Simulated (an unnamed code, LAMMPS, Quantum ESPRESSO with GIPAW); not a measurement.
# Al6Sr5O14: predicting 17O, 27Al and 87Sr parameters site by site

The model is an aluminate glass of 25 atoms, Al6Sr5O14, relaxed by DFT.

```
atom       surroundings                             further  mean bond (Å)  bridge angle (°)
 Al1              Al[4]  next 4 Al (an anion bridges three)          1.816               118
 Al2              Al[4]                           next 3 Al          1.787               125
 Al3              Al[4]                           next 3 Al          1.774               120
 Al4              Al[4]                           next 4 Al          1.801               120
 Al5              Al[4]  next 3 Al (an anion bridges three)          1.815               123
 Al6              Al[4]  next 5 Al (an anion bridges three)          1.770               127
 Sr7              Sr[6]                                   -          2.599                 -
 Sr8              Sr[7]                                   -          2.634                 -
 Sr9              Sr[6]                                   -          2.619                 -
Sr10              Sr[5]                                   -          2.656                 -
Sr11              Sr[5]                                   -          2.488                 -
 O12  non-bridging Al-O                           near 4 Sr          1.780                 -
 O13   bridging Al-O-Al                           near 1 Sr          1.737               145
 O14   bridging Al-O-Al                           near 1 Sr          1.805               119
 O15    O on 3 (AlAlAl)                           near 1 Sr          1.869                 -
 O16   bridging Al-O-Al                           near 1 Sr          1.785               123
 O17   bridging Al-O-Al                           near 2 Sr          1.762               116
 O18  non-bridging Al-O                           near 3 Sr          1.762                 -
 O19  non-bridging Al-O                           near 3 Sr          1.787                 -
 O20  non-bridging Al-O                           near 3 Sr          1.746                 -
 O21   bridging Al-O-Al                           near 2 Sr          1.791               124
 O22   bridging Al-O-Al                           near 1 Sr          1.794               119
 O23  non-bridging Al-O                           near 3 Sr          1.787                 -
 O24   bridging Al-O-Al                           near 2 Sr          1.816               112
 O25   bridging Al-O-Al                           near 2 Sr          1.803               120
```

Q: Estimate the NMR parameters of these atoms (PBE; GIPAW shieldings, PAW field gradients).

Reference lines, from the same functional and files: 27Al: δ = (560.1 − σ) / 0.902, zero at aqueous Al3+, fitted to 7 measured sites in Al2O3, Al2PO4(OH)3, Al2SiO5, AlOOH, AlPO4 and Na2Al2B2O7, with a scatter of 4.0 ppm (standard error over the points kept). Those crystals were relaxed in atoms and cell by the unnamed code on the PAW set used for this model (soft_1). The σ that goes into the line is σ_iso plus the shape term of a spherical sample, 7.7 ppm here. Of the shifts, all of 27Al (fitted from 12.6 to 70.3 ppm) lie beyond the fitted range, where the error can exceed the scatter.

σ_iso holds no macroscopic shape term. C_Q is for 17O, 27Al and 87Sr.

| atom | σ_iso (ppm) | span (ppm) | δ_iso (ppm) | C_Q (MHz) | η_Q |
| --- | --- | --- | --- | --- | --- |
| Al1 | 474.4 | 81.1 | 86.4 | 10.39 | 0.94 |
| Al2 | 477.0 | 26.8 | 83.5 | -3.79 | 0.40 |
| Al3 | 469.2 | 23.0 | 92.2 | -3.84 | 0.74 |
| Al4 | 476.3 | 27.2 | 84.3 | 4.82 | 0.54 |
| Al5 | 477.2 | 71.2 | 83.4 | 10.88 | 0.78 |
| Al6 | 474.5 | 29.4 | 86.4 | -4.68 | 0.96 |
| Sr7 | 2734 | 194 | - | 58.7 | 0.52 |
| Sr8 | 2738 | 198 | - | 60.2 | 0.68 |
| Sr9 | 2737 | 271 | - | 81.9 | 0.66 |
| Sr10 | 2949 | 148 | - | -49.9 | 0.51 |
| Sr11 | 2702 | 407 | - | -92.2 | 0.54 |
| O12 | 33.8 | 101.2 | - | -2.48 | 0.65 |
| O13 | 171.1 | 40.8 | - | -2.35 | 0.62 |
| O14 | 152.3 | 88.9 | - | -2.75 | 0.32 |
| O15 | 177.7 | 31.2 | - | 3.36 | 0.29 |
| O16 | 133.2 | 124.6 | - | -2.82 | 0.36 |
| O17 | 128.2 | 65.6 | - | 1.55 | 0.55 |
| O18 | 47.2 | 82.2 | - | -1.89 | 0.97 |
| O19 | 37.6 | 116.4 | - | -2.02 | 0.29 |
| O20 | 32.0 | 116.0 | - | -1.36 | 0.16 |
| O21 | 165.3 | 50.2 | - | -2.32 | 0.94 |
| O22 | 192.3 | 25.6 | - | -2.16 | 0.38 |
| O23 | -22.8 | 127.7 | - | -2.24 | 0.23 |
| O24 | 165.1 | 56.4 | - | -2.26 | 0.91 |
| O25 | 160.0 | 36.6 | - | -2.17 | 0.69 |

Non-bridging oxygens have smaller couplings than bridging ones (mean P_Q 2.1 against 2.4 MHz). The 87Sr classes overlap, and bond length explains only part of their spread (correlation with the shift (read from the shieldings) -0.61 over 5 atoms). A cell this small, quenched at 50 K/ps, samples local units but gives no reliable shares of them. Strain and the lack of motion tend to raise the couplings of tetrahedral and modifier sites above measured ones. Non-bridging oxygen on aluminium is rare in real glasses unless modifiers are in large excess, and a fast quench makes more of it. In tests on four oxide crystals this set-up gave field gradients 4 to 9 % above those of a second PAW code at oxygen, and 6 % below at Al in corundum. Semilocal functionals place the empty d states of Sr too low, which deshields neighbouring O and F too much. The k mesh (2×2×2, shifted) is coarse and was not converged for this cell.

Wall times in the study that this comes from, which may hold more runs than are used here (PBE, Sr5Al6O14, 25 atoms, k-mesh 2×2×2), on shared hosts:

| program | run | cutoff | hardware | wall time |
| --- | --- | --- | --- | --- |
| unnamed code | SCF and fields at the nuclei | 420 eV | 4 threads of Arm Neoverse V1 | 10 s |

Each time is that of one step. Some steps read the files of earlier runs, which need not all be listed here.

[Logs are printed without paths, hosts, clocks, repeated set-up lines and the standing remarks that a program may print on its own settings, such as how far it seeks lower states.]

[Hosts, paths, dates, database ids (printed as entryN), source tags and the programs' standing remarks are cut or masked in the printed files.]

[Where a shifted k mesh is named, it is that of the shielding runs; field gradients and relaxations by the unnamed code can have run on the unshifted mesh.]

[This study's Quantum ESPRESSO runs used a patched development version (8.0dev).]
